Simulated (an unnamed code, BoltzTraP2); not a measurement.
## Strain and the band edges of TlCuI2 (invented, alpha-NaFeO2 type)

Aim: how do the band edges of TlCuI2 (invented, alpha-NaFeO2 type) move and split under small strains? The cell was relaxed beforehand at this level; its volume lies 21.1 % under that of the starting entry.

Method: DFT PBEsol, scalar-relativistic, plane waves, PAW, in the unnamed code.

### 1. Starting point

Symmetry: R-3m, No. 166, trigonal system. The conventional cell has a = 4.138 Å, b = 4.138 Å, c = 23.680 Å, α = 90.00°, β = 90.00°, γ = 120.00°. Nearest to Cu lie 6 I at 2.82 Å. Nearest to Tl lie 6 I at 3.42 Å. I has 3 Cu at 2.82 Å and 3 Tl at 3.42 Å nearest. Farther neighbours and most contacts between anions are not listed.

### 2. Tighter thresholds

The runs that follow take small differences, which need a base closer to rest than an ordinary relaxation gives.

Contents of input.yaml:

```yaml
crystal:
  lattice:
    - [2.0690919067, 1.1945907693, 7.8933730883]
    - [-2.0690919067, 1.1945907693, 7.8933730883]
    - [0.0, -2.3891815386, 7.8933730883]
  atoms:
    - { symbol: Cu, position: [1.0, 0.0, 0.0] }
    - { symbol: Tl, position: [0.5, 0.5, 0.5] }
    - { symbol: I, position: [0.2699691377, 0.2699691377, 0.2699691377] }
    - { symbol: I, position: [0.7300308623, 0.7300308623, 0.7300308623] }
kpoints:
  mp_grid: { grid: [9, 9, 9] }
hamiltonian:
  xc: pbesol
scf:
  occupations: { method: fixed }
output:
  forces: true
  stress: true
  eigenvalues: true
relax:
  adjacent_minimum: "off"
  f_tol: 0.001
  max_steps: 60
  cell: { stress_tol: 0.01 }
```

On the command line:

```bash
$ dft run input.yaml --threads 2 --pin off --max-ram 5120MiB --backend cpu --events-out ev --progress --plain --runs-dir out
```

Numbers of over 12 decimals in the logs are rounded to 6 here.

The log of the run:

```text
[...]
cell:  # Å, volume = 117.0807 Å³
    - [2.069116, 1.194605, 7.894504]
    - [-2.069116, 1.194605, 7.894504]
    - [0, -2.389210, 7.894504]
  atoms:
    - { symbol: Cu, position: [1.0, 0.0, -5.551115123125783e-17] }
    - { symbol: Tl, position: [0.500000, 0.500000, 0.500000] }
    - { symbol: I, position: [0.269962, 0.269962, 0.269962] }
    - { symbol: I, position: [0.730038, 0.730038, 0.730038] }
[key lines of the parts left out:]
SCF converged after 5 iterations
Free energy (F): -32749.901894 eV
Fermi energy:    8.688716 eV
P = ⅓ Tr σ = -0.0004 GPa (-0.004 kbar)
```

Wall time 20 s (2 threads of Intel Xeon 6975P-C (Granite Rapids), shared host); peak memory 0.64 GiB.

Little changed from the start: no atom moved by 0.005 Å and no cell edge by 0.1 %.

This step gave:

| Property | Result |
| --- | --- |
| free energy | -32749.9019 eV |
| pressure | -4.21e-4 GPa |
| energy per atom | -8187.4755 eV |
| volume per atom | 29.27 Å³ |
| VBM k | 0.4444, 0.4444, -0.4444 |
| CBM k | 0, 0.4444, 0.4444 |
| gap on the ground-state mesh | 0.7935 eV |
| direct gap on the ground-state mesh | 0.9508 eV |

### 3. Curvature at the band edges

Central differences along 13 directions give the curvature at each extremum. Two step lengths are used, which the caption names.

Contents of input.yaml:

```yaml
crystal:
  lattice:
    - [2.069116213, 1.1946048025, 7.8945038788]
    - [-2.069116213, 1.1946048025, 7.8945038788]
    - [0.0, -2.3892096051, 7.8945038788]
  atoms:
    - { symbol: Cu, position: [1.0, 0.0, 0.0] }
    - { symbol: Tl, position: [0.5, 0.5, 0.5] }
    - { symbol: I, position: [0.2699624225, 0.2699624225, 0.2699624225] }
    - { symbol: I, position: [0.7300375775, 0.7300375775, 0.7300375775] }
kpoints:
  mp_grid: { grid: [9, 9, 9] }
hamiltonian:
  xc: pbesol
scf:
  occupations: { method: gaussian, width: 0.01 }
  n_extra_bands: 10
output:
  eigenvalues: true
  eigenstates:
    kpoints:
      - [0.0, -0.5, -0.5]
      - [0.002634481, -0.502634481, -0.5]
      - [0.001521018, -0.498478982, -0.503042036]
      - [0.010051595, -0.489948405, -0.489948405]
      - [0.002938381, -0.500787337, -0.502151044]
      - [0.000787337, -0.502938381, -0.497848956]
      - [0.00897041, -0.494755308, -0.492892449]
      - [-0.005244692, -0.50897041, -0.507107551]
      [... 204 more points cut here ...]
checkpoint:
  read: start.run
  write: ck
  compress: false
  write_wavefunctions: false
  write_every: 100000
```

The log of the run:

```text
Warning: checkpoint.read: basis.xc_grid differs: saved 2, current 1 (points along each axis for each point of the dense box; where the key is left out runs that use forces, runs that use the stress, dielectric runs by a finite field, finite-displacement phonons, runs of phonons.displacement_patterns under a GGA or a meta-GGA, phonons by method: dfpt, dielectric runs by the response, runs on support functions, runs on [...]
[...]
--- Band table (eV; the first three rows and the last of 85) ---
  k-point 0: bands = [... 29 lower, 7.2453, 7.4475, 8.6387, 8.6387, 11.6177, 12.4365, 13.0623, 13.0623, ... 6 higher]
  k-point 1: bands = [... 29 lower, 7.4268, 7.7383, 8.3093, 8.5566, 11.7939, 12.1113, 13.2071, 13.4056, ... 6 higher]
  k-point 2: bands = [... 29 lower, 7.4607, 7.5411, 8.3773, 8.4219, 11.1074, 11.6037, 13.2007, 13.2844, ... 6 higher]
  k-point 84: bands = [... 29 lower, 7.4812, 7.8834, 8.5677, 8.6887, 11.2245, 12.5646, 12.8165, 13.2615, ... 6 higher]
[key lines of the parts left out:]
SCF converged after 3 iterations
Free energy (F): -32749.901895 eV
Fermi energy:    9.085445 eV
```

Elapsed: 16 s, on 2 threads; peak memory 0.75 GiB; 31 s of CPU time.

This step gave:

```yaml
gap: 0.7127 eV
least_direct_gap_at_the_extrema: 0.8716 eV
```

Principal masses from central differences at 0.008 and 0.03 1/Å; none where several bands meet, where no mass tensor could be fitted or where the gap at the point is too small for a parabola; further search points (duplicates, points on the flank of a listed extremum, points without a mass tensor) are left out. Band extrema:

```tsv
band	point	k1	k2	k3	valleys in the zone	degeneracy	E - E_VBM (eV)	direct gap there (eV)	m1 (m_e)	m2 (m_e)	m3 (m_e)	DOS mass of one valley (m_e)	conductivity mass (m_e)	non-parabolicity (1/eV)
conduction	F	0	-0.5	-0.5	3	1	0.7127	0.8716	0.106	0.31	0.65	0.278	0.211	0.94
conduction	L	0	0	-0.5	3	1	1.1	1.481	0.206	0.229	0.679	0.318	0.281	-
valence	(0.4,0.4,0.52)	0.4032	0.4032	-0.4841	6	1	0	2.567	0.26	1.31	2.72	0.975	0.602	-
```

The refined gap is 0.713 eV, 81 meV under the value on the ground-state mesh, which misses an extremum. Spin–orbit coupling is left out, and with these heavy atoms it can move the edges and change the masses.

### 4. Strained cell: uniform, +0.5 %

Uniform scaling of the cell gives the volume potentials and the stiffness against it.

The cell differs from the one that the last finished run ended in (a 8.248 → 8.289 Å, b 8.248 → 8.289 Å, c 8.248 → 8.289 Å).

Contents of input.yaml:

```yaml
crystal:
  lattice:
    - [2.079461794, 1.2005778266, 7.9339763982]
    - [-2.079461794, 1.2005778266, 7.9339763982]
    - [0.0, -2.4011556531, 7.9339763982]
  atoms:
    - { symbol: Cu, position: [1.0, 0.0, 0.0] }
    - { symbol: Tl, position: [0.5, 0.5, 0.5] }
    - { symbol: I, position: [0.2699624225, 0.2699624225, 0.2699624225] }
    - { symbol: I, position: [0.7300375775, 0.7300375775, 0.7300375775] }
kpoints:
  mp_grid: { grid: [6, 6, 6] }
hamiltonian:
  xc: pbesol
scf:
  occupations: { method: gaussian, width: 0.01 }
  n_extra_bands: 7
output:
  forces: true
  stress: true
  eigenvalues: true
  eigenstates:
    kpoints:
      - [0.0, 0.5, 0.5]
      - [0.5, 0.0, 0.5]
      - [0.5, 0.5, 0.0]
      - [0.0, 0.0, 0.5]
      - [0.0, 0.5, 0.0]
      - [0.5, 0.0, 0.0]
      - [-0.403247662, -0.403247662, 0.484109284]
      - [-0.403247662, 0.484109284, -0.403247662]
      - [0.484109284, -0.403247662, -0.403247662]
  write_potential: true
  volumetric_format: npy
relax:
  adjacent_minimum: "off"
  f_tol: 0.002
  max_steps: 30
```

The log of the run:

```text
[...]
--- Relaxed structure (3 steps of the walk, 3 accepted, 0 SCFs on fresh bases) ---
  F+E_penalty+E_count = -32749.89614674 eV   max|allowed force component| = 2.877e-5 eV/Å
  atoms:
    - { symbol: Cu, position: [1.0, 5.551115123125783e-17, 5.551115123125783e-17] }
    - { symbol: Tl, position: [0.500000, 0.500000, 0.500000] }
    - { symbol: I, position: [0.270133, 0.270133, 0.270133] }
    - { symbol: I, position: [0.729867, 0.729867, 0.729867] }
[key lines of the parts left out:]
SCF converged after 6 iterations
Free energy (F): -32749.896147 eV
Fermi energy:    8.827367 eV
P = ⅓ Tr σ = -0.4774 GPa (-4.774 kbar)
```

Wall time 10 s (2 threads); peak memory 0.5 GiB; 20 s of CPU time.

Hardly anything moved in the relaxation; the energy changed by under 0.2 meV an atom.

From the run's Fermi level; bands 1 to 33 are filled. Levels at the listed points:

```tsv
k1	k2	k3	band 31 (eV)	band 32 (eV)	band 33 (eV)	band 34 (eV)	band 35 (eV)	band 36 (eV)
0	0.5	0.5	-1.654	-0.6543	-0.487	0.3831	2.626	2.67
0.5	0	0.5	-1.654	-0.6543	-0.487	0.3831	2.626	2.67
0.5	0.5	0	-1.654	-0.6543	-0.487	0.3831	2.626	2.67
0	0	0.5	-1.659	-1.21	-0.6983	0.7756	1.817	3.815
0	0.5	0	-1.659	-1.21	-0.6983	0.7756	1.817	3.815
0.5	0	0	-1.659	-1.21	-0.6983	0.7756	1.817	3.815
-0.4032	-0.4032	0.4841	-1.211	-0.4539	-0.3546	2.175	3.521	3.748
-0.4032	0.4841	-0.4032	-1.211	-0.4539	-0.3546	2.175	3.521	3.748
0.4841	-0.4032	-0.4032	-1.211	-0.4539	-0.3546	2.175	3.521	3.748
```

The pressure is -0.48 GPa.

### 5. Strained cell: uniform, -0.5 %

The same strain reversed: the difference of the two runs gives the linear term.

The cell differs from the one that the last finished run ended in (a 8.289 → 8.207 Å, b 8.289 → 8.207 Å, c 8.289 → 8.207 Å).

input.yaml, as its differences from that of step 4:

```diff
@@ -2,5 +2,5 @@
   lattice:
-    - [2.079461794, 1.2005778266, 7.9339763982]
-    - [-2.079461794, 1.2005778266, 7.9339763982]
-    - [0.0, -2.4011556531, 7.9339763982]
+    - [2.0587706319, 1.1886317785, 7.8550313594]
+    - [-2.0587706319, 1.1886317785, 7.8550313594]
+    - [0.0, -2.3772635571, 7.8550313594]
   atoms:
```

The log of the run:

```text
[...]
Crystal: 4 atoms, lattice volume = 115.333 Å³
Basis set: ecut = 420 eV, 2253 PW (Γ), FFT grids on a1−a2, a2, −a2+a3, exchange–correlation on 60×120×60 points (8 copies of the dense FFT grid, shifted against one another)
Bands: 40, of which v1, the nominal top of the filled ones, is band 33 counted from 1 (32 counted from 0)
Symmetry: 12 space group operations
[...]
--- Relaxed structure (4 steps of the walk, 4 accepted, 0 SCFs on fresh bases) ---
  F+E_penalty+E_count = -32749.89558843 eV   max|allowed force component| = 1.000e-4 eV/Å
  atoms:
    - { symbol: Cu, position: [1.0, 0.0, 0.0] }
    - { symbol: Tl, position: [0.500000, 0.500000, 0.5] }
    - { symbol: I, position: [0.269791, 0.269791, 0.269791] }
    - { symbol: I, position: [0.730209, 0.730209, 0.730209] }
[key lines of the parts left out:]
SCF converged after 4 iterations
Free energy (F): -32749.895588 eV
Fermi energy:    9.262358 eV
P = ⅓ Tr σ = 0.5595 GPa (5.595 kbar)
```

It took 12 s on 2 threads; peak memory 0.5 GiB.

No atom moved by 0.005 Å in the relaxation.

From the run's Fermi level; bands 1 to 33 are filled. Levels at the listed points:

```tsv
k1	k2	k3	band 31 (eV)	band 32 (eV)	band 33 (eV)	band 34 (eV)	band 35 (eV)	band 36 (eV)
0	0.5	0.5	-1.747	-0.6792	-0.5107	0.3572	2.66	2.666
0.5	0	0.5	-1.747	-0.6792	-0.5107	0.3572	2.66	2.666
0.5	0.5	0	-1.747	-0.6792	-0.5107	0.3572	2.66	2.666
0	0	0.5	-1.752	-1.28	-0.7453	0.7401	1.876	3.897
0	0.5	0	-1.752	-1.28	-0.7453	0.7401	1.876	3.897
0.5	0	0	-1.752	-1.28	-0.7453	0.7401	1.876	3.897
-0.4032	-0.4032	0.4841	-1.22	-0.4727	-0.3238	2.278	3.538	3.786
-0.4032	0.4841	-0.4032	-1.22	-0.4727	-0.3238	2.278	3.538	3.786
0.4841	-0.4032	-0.4032	-1.22	-0.4727	-0.3238	2.278	3.538	3.786
```

The pressure is 0.56 GPa.

### 6. Strained cell: along x, +0.5 %

A stretch along x gives the potentials and stresses for that axis.

The cell differs from the one that the last finished run ended in (a 8.207 → 8.251 Å, b 8.207 → 8.251 Å, c 8.207 → 8.248 Å).

input.yaml, as its differences from that of step 5:

```diff
@@ -2,5 +2,5 @@
   lattice:
-    - [2.0587706319, 1.1886317785, 7.8550313594]
-    - [-2.0587706319, 1.1886317785, 7.8550313594]
-    - [0.0, -2.3772635571, 7.8550313594]
+    - [2.079461794, 1.1946048025, 7.8945038788]
+    - [-2.079461794, 1.1946048025, 7.8945038788]
+    - [0.0, -2.3892096051, 7.8945038788]
   atoms:
```

The log of the run:

```text
[...]
Crystal: 4 atoms, lattice volume = 117.666 Å³
Basis set: ecut = 420 eV, 2257 PW (Γ), FFT grids on a1−a2, a2, −a2+a3, exchange–correlation on 60×120×60 points (8 copies of the dense FFT grid, shifted against one another)
Bands: 40, of which v1, the nominal top of the filled ones, is band 33 counted from 1 (32 counted from 0)
Symmetry: 4 space group operations
[...]
--- Relaxed structure (3 steps of the walk, 3 accepted, 0 SCFs on fresh bases) ---
  F+E_penalty+E_count = -32749.89849381 eV   max|allowed force component| = 1.074e-3 eV/Å
  atoms:
    - { symbol: Cu, position: [1.000000, 1.1102230246251565e-16, -5.551115123125783e-17] }
    - { symbol: Tl, position: [0.500000, 0.500000, 0.5] }
    - { symbol: I, position: [0.268832, 0.268832, 0.272349] }
    - { symbol: I, position: [0.731168, 0.731168, 0.727651] }
[key lines of the parts left out:]
SCF converged after 6 iterations
Free energy (F): -32749.898494 eV
Fermi energy:    8.979931 eV
P = ⅓ Tr σ = -0.1375 GPa (-1.375 kbar)
```

Wall time 22 s (2 threads); peak memory 0.58 GiB; 41 s of CPU time.

Step by step:

```tsv
step	energy less that of the first step (eV)	largest force component (eV/Å)
1	0.0000	0.0102
2	-0.0001	0.0070
3	-0.0001	0.0011
```

The run keeps the 4 symmetry operations that it works with, so distortions that break them were not tested.

Final coordinates:

```cif
data_structure
_symmetry_space_group_name_H-M 'P 1'
_symmetry_Int_Tables_number 1
_cell_length_a 8.2507
_cell_length_b 8.2507
_cell_length_c 8.2481
_cell_angle_alpha 29.089
_cell_angle_beta 29.089
_cell_angle_gamma 29.196
_cell_volume 117.67
loop_
_atom_site_label
_atom_site_type_symbol
_atom_site_fract_x
_atom_site_fract_y
_atom_site_fract_z
_atom_site_occupancy
Cu1 Cu 0.00000 0.00000 0.00000 1
Tl2 Tl 0.50000 0.50000 0.50000 1
I3 I 0.26883 0.26883 0.27235 1
I4 I 0.73117 0.73117 0.72765 1
```

From the run's Fermi level; bands 1 to 33 are filled. Levels at the listed points:

```tsv
k1	k2	k3	band 31 (eV)	band 32 (eV)	band 33 (eV)	band 34 (eV)	band 35 (eV)	band 36 (eV)
0	0.5	0.5	-1.695	-0.6787	-0.4992	0.3818	2.637	2.669
0.5	0	0.5	-1.695	-0.6787	-0.4992	0.3818	2.637	2.669
0.5	0.5	0	-1.697	-0.6639	-0.52	0.3707	2.618	2.642
0	0	0.5	-1.703	-1.239	-0.7408	0.735	1.843	3.801
0	0.5	0	-1.699	-1.244	-0.7198	0.7637	1.842	3.85
0.5	0	0	-1.699	-1.244	-0.7198	0.7637	1.842	3.85
-0.4032	-0.4032	0.4841	-1.218	-0.4879	-0.3423	2.197	3.5	3.751
-0.4032	0.4841	-0.4032	-1.222	-0.4671	-0.3583	2.195	3.512	3.74
0.4841	-0.4032	-0.4032	-1.222	-0.4671	-0.3583	2.195	3.512	3.74
```

From the first step to the last the energy fell by 0.000 eV, and the largest move was 0.008 Å (I4 and 1 other atom alike).

### 7. Strained cell: along x, -0.5 %

The same strain reversed: the difference of the two runs gives the linear term.

The cell differs from the one that the last finished run ended in (γ 29.2 → 28.9°; other edges change by under 0.2 %).

input.yaml, as its differences from that of step 6:

```diff
@@ -2,4 +2,4 @@
   lattice:
-    - [2.079461794, 1.1946048025, 7.8945038788]
-    - [-2.079461794, 1.1946048025, 7.8945038788]
+    - [2.0587706319, 1.1946048025, 7.8945038788]
+    - [-2.0587706319, 1.1946048025, 7.8945038788]
     - [0.0, -2.3892096051, 7.8945038788]
```

The log of the run:

```text
[...]
Crystal: 4 atoms, lattice volume = 116.495 Å³
Basis set: ecut = 420 eV, 2253 PW (Γ), FFT grids on a1−a2, a2, −a2+a3, exchange–correlation on 60×120×60 points (8 copies of the dense FFT grid, shifted against one another)
Bands: 40, of which v1, the nominal top of the filled ones, is band 33 counted from 1 (32 counted from 0)
Symmetry: 4 space group operations
[...]
--- Relaxed structure (3 steps of the walk, 3 accepted, 0 SCFs on fresh bases) ---
  F+E_penalty+E_count = -32749.89826408 eV   max|allowed force component| = 1.602e-3 eV/Å
  atoms:
    - { symbol: Cu, position: [1.0, 5.551115123125783e-17, -5.551115123125783e-17] }
    - { symbol: Tl, position: [0.500000, 0.500000, 0.5] }
    - { symbol: I, position: [0.270949, 0.270949, 0.267837] }
    - { symbol: I, position: [0.729051, 0.729051, 0.732163] }
[key lines of the parts left out:]
SCF converged after 6 iterations
Free energy (F): -32749.898264 eV
Fermi energy:    9.109561 eV
P = ⅓ Tr σ = 0.1843 GPa (1.843 kbar)
```

Run time: 25 s. Hardware: 2 threads; peak memory 0.58 GiB; 46 s of CPU time.

Relaxation path:

```tsv
step	energy less that of the first step (eV)	largest force component (eV/Å)
1	0.0000	0.0099
2	0.0000	0.0067
3	-0.0001	0.0016
```

Forces are held to the 4 operations that the run works with; a distortion that breaks them can't arise in this run.

The relaxed structure:

```xyz
4
Lattice="2.0588 1.1946 7.8945 -2.0588 1.1946 7.8945 0.0000 -2.3892 7.8945" Properties=species:S:1:pos:R:3 pbc="T T T"
Cu    2.0588    1.1946    7.8945
Tl    0.0000    0.0000   11.8418
I     0.0000    0.0074    6.3925
I     0.0000   -0.0074   17.2911
```

From the run's Fermi level; bands 1 to 33 are filled. Levels at the listed points:

```tsv
k1	k2	k3	band 31 (eV)	band 32 (eV)	band 33 (eV)	band 34 (eV)	band 35 (eV)	band 36 (eV)
0	0.5	0.5	-1.709	-0.6595	-0.5017	0.3559	2.652	2.659
0.5	0	0.5	-1.709	-0.6595	-0.5017	0.3559	2.652	2.659
0.5	0.5	0	-1.707	-0.6731	-0.4818	0.3659	2.673	2.686
0	0	0.5	-1.711	-1.254	-0.7062	0.7763	1.848	3.909
0	0.5	0	-1.714	-1.249	-0.7273	0.7492	1.847	3.859
0.5	0	0	-1.714	-1.249	-0.7273	0.7492	1.847	3.859
-0.4032	-0.4032	0.4841	-1.217	-0.4431	-0.342	2.252	3.556	3.78
-0.4032	0.4841	-0.4032	-1.212	-0.4642	-0.3258	2.253	3.544	3.791
0.4841	-0.4032	-0.4032	-1.212	-0.4642	-0.3258	2.253	3.544	3.791
```

### 8. Strained cell: along z, +0.5 %

A stretch along z gives the potentials and stresses for that axis.

The cell differs from the one that the last finished run ended in (a 8.246 → 8.286 Å, b 8.246 → 8.286 Å, c 8.248 → 8.286 Å).

input.yaml, as its differences from that of step 7:

```diff
@@ -2,5 +2,5 @@
   lattice:
-    - [2.0587706319, 1.1946048025, 7.8945038788]
-    - [-2.0587706319, 1.1946048025, 7.8945038788]
-    - [0.0, -2.3892096051, 7.8945038788]
+    - [2.069116213, 1.1946048025, 7.9339763982]
+    - [-2.069116213, 1.1946048025, 7.9339763982]
+    - [0.0, -2.3892096051, 7.9339763982]
   atoms:
```

The log of the run:

```text
[...]
Crystal: 4 atoms, lattice volume = 117.666 Å³
Basis set: ecut = 420 eV, 2253 PW (Γ), FFT grids on a1−a2, a2, −a2+a3, exchange–correlation on 60×120×60 points (8 copies of the dense FFT grid, shifted against one another)
Bands: 40, of which v1, the nominal top of the filled ones, is band 33 counted from 1 (32 counted from 0)
Symmetry: 12 space group operations
[...]
--- Relaxed structure (3 steps of the walk, 3 accepted, 0 SCFs on fresh bases) ---
  F+E_penalty+E_count = -32749.89819939 eV   max|allowed force component| = 4.416e-5 eV/Å
  atoms:
    - { symbol: Cu, position: [1.0, 1.1102230246251565e-16, 0.0] }
    - { symbol: Tl, position: [0.5, 0.5, 0.500000] }
    - { symbol: I, position: [0.270059, 0.270059, 0.270059] }
    - { symbol: I, position: [0.729941, 0.729941, 0.729941] }
[key lines of the parts left out:]
SCF converged after 5 iterations
Free energy (F): -32749.898199 eV
Fermi energy:    8.955647 eV
P = ⅓ Tr σ = -0.1712 GPa (-1.712 kbar)
```

Run time: 14 s. Hardware: 2 threads; peak memory 0.49 GiB; 25 s of CPU time.

From the run's Fermi level; bands 1 to 33 are filled. Levels at the listed points:

```tsv
k1	k2	k3	band 31 (eV)	band 32 (eV)	band 33 (eV)	band 34 (eV)	band 35 (eV)	band 36 (eV)
0	0.5	0.5	-1.668	-0.6449	-0.4761	0.3634	2.654	2.678
0.5	0	0.5	-1.668	-0.6449	-0.4761	0.3634	2.654	2.678
0.5	0.5	0	-1.668	-0.6449	-0.4761	0.3634	2.654	2.678
0	0	0.5	-1.672	-1.219	-0.6916	0.7795	1.821	3.856
0	0.5	0	-1.672	-1.219	-0.6916	0.7795	1.821	3.856
0.5	0	0	-1.672	-1.219	-0.6916	0.7795	1.821	3.856
-0.4032	-0.4032	0.4841	-1.204	-0.4373	-0.3343	2.231	3.56	3.791
-0.4032	0.4841	-0.4032	-1.204	-0.4373	-0.3343	2.231	3.56	3.791
0.4841	-0.4032	-0.4032	-1.204	-0.4373	-0.3343	2.231	3.56	3.791
```

(Continued in part 2 of 2.)

[Launcher and loader lines and one remark on files are left out of these logs.]

[Logs are printed without paths, hosts, clocks, repeated set-up lines and the standing remarks that a program may print on its own settings, such as how far it seeks lower states.]

[Hosts, paths, dates, database ids (printed as entryN), source tags and the programs' standing remarks are cut or masked in the printed files.]
